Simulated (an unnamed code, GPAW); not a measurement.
# CN in line between two Na chains: current against bias, fitted and tested on a withheld row

System: CN in line between two Na chains, 14 Na, 1 C and 1 N in the cell. Cell as run: a = 9.000, b = 9.000, c = 48.344 Å, angles 90.0, 90.0, 90.0°, 16 atoms.

Method: unnamed-code plane waves; relaxation of the junction with the lead ends held; PAW set soft_1; GPAW LCAO, PAW setups; Landauer transmission from Green's functions with principal layers (ASE), zero bias (GPAW 26.7.0). Settings shared by all rows: DZP basis, PBE, grid spacing 0.18 Å, smearing width 0.1 eV, energies (-2, 2, 0.025) eV, broadening 0.0001 eV, 1×1×2 SCF mesh, 9 k-points along the leads, period 13.2 Å, temperature 300 K. The run had no spin polarisation, so a magnetic state, which chains and small molecules with open shells often have, wasn't tested. The currents use the zero-bias T(E) throughout, which holds only while the bias is small against the distance to the nearest feature.

Current through one cell, from the zero-bias transmission. not self-consistent under bias; the bias window is split evenly.

The table, with one value held back:

| bias (V) | current (μA) |
| --- | --- |
| 0.1 | 0.0301 |
| 0.2 | 0.0599 |
| 0.5 | ? |
| 1 | 0.2638 |
| 1.5 | 0.3746 |
| 2 | 0.5106 |

Q: Fit the rows given and predict the current at bias = 0.5 V.

**Law.** With a transmission fixed at zero bias and a window split evenly, the current is odd in the bias: the first term is the conductance and the next ones follow the change of the transmission across the window. In symbols, I = c1 V + c3 V³ + c5 V⁵, with current in μA.

**Fit.** Least squares on 5 rows gives c1 = 0.28979, c3 = -0.03006 and c5 = 0.005363.

| bias (V) | computed | fit | computed − fit |
| --- | --- | --- | --- |
| 0.1 | 0.0301 | 0.02895 | 0.00115 |
| 0.2 | 0.0599 | 0.05772 | 0.00218 |
| 1 | 0.2638 | 0.26509 | -0.00129 |
| 1.5 | 0.3746 | 0.37396 | 0.00064 |
| 2 | 0.5106 | 0.51072 | -0.00012 |

In this fit the linear term is a conductance of 0.00374 G₀ (G₀ = 77.48 μS).

**Prediction.** At bias = 0.5 V the law predicts 0.14131 μA. The computed value is 0.1446 μA, 0.00329 above the prediction (2.3 % of it). The row lies between fitted rows, so this is an interpolation. The miss is 2.6 times the rms residual of the fit, 0.00128.

Cost of the run (GPAW, transmission, PBE, LCAO, Na14CN, 16 atoms, k-mesh 1×1×2, basis dzp, transverse mesh 1×1): 2.5 min of wall time on 1 thread of Arm Neoverse V2, shared host.

[Hosts, paths, dates, database ids (printed as entryN), source tags and the programs' standing remarks are cut or masked in the printed files.]
